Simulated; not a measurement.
Records of electronic-structure calculations.

```xyz
5
Lattice="4.921 0.000 0.000 0.000 4.921 0.000 0.000 0.000 4.921" Properties=species:S:1:pos:R:3 pbc="T T T" subject="CaTiSe3 (model cell, started as cubic perovskite with Ti in the octahedra): from the cell to its phonons" method="DFT PBEsol, scalar-relativistic, plane waves, PAW; PAW set soft_1" program="unnamed code" settings_of_one_run="cutoff 420 eV, 8×8×8 k-mesh, 2×2×2 q-mesh, Methfessel-Paxton occupations, smearing width 0.2 eV, PAW set soft 1" cost="5 runs, 9.9 min in all on 4 threads of Arm Neoverse V1, shared host (the runs of this entry)" notes="The structure was built from a prototype and need not be the compound’s stable phase. The program’s warnings: vibrations at or below zero. With no gap, or one that is small against the smearing, the frequencies hang on the k mesh and the smearing, most of all near Kohn anomalies. The PAW files were made for PBE and serve the other functionals too. The starting cell was built on a prototype and not taken from a measurement, so the phase need not exist. These are harmonic frequencies at zero temperature: anharmonic shifts, linewidths and thermal expansion are left out." space_group_after_relaxation_within_0p01_a="Pm-3m" volume_per_atom="23.8 Å³" electronic_character="no gap on this mesh" highest_optical_mode_at_the_zone_centre_no_lo_to_term="260 cm⁻¹" lowest_optical_zone_centre_mode="-96.7 cm⁻¹" lowest_mode_on_the_q_mesh_acoustic_modes_at_gamma_apart="-104 cm⁻¹" highest_frequency_on_the_path_or_at_a_solved_wavevector="288 cm⁻¹" imaginary_modes_on_the_2x2x2_q_mesh="yes"
Ca    0.000    0.000    0.000
Ti    2.460    2.460    2.460
Se    2.460    2.460    0.000
Se    2.460    0.000    2.460
Se    0.000    2.460    2.460
```

[Logs are printed without paths, hosts, clocks, repeated set-up lines and the standing remarks that a program may print on its own settings, such as how far it seeks lower states.]

[Hosts, paths, dates, database ids (printed as entryN), source tags and the programs' standing remarks are cut or masked in the printed files.]
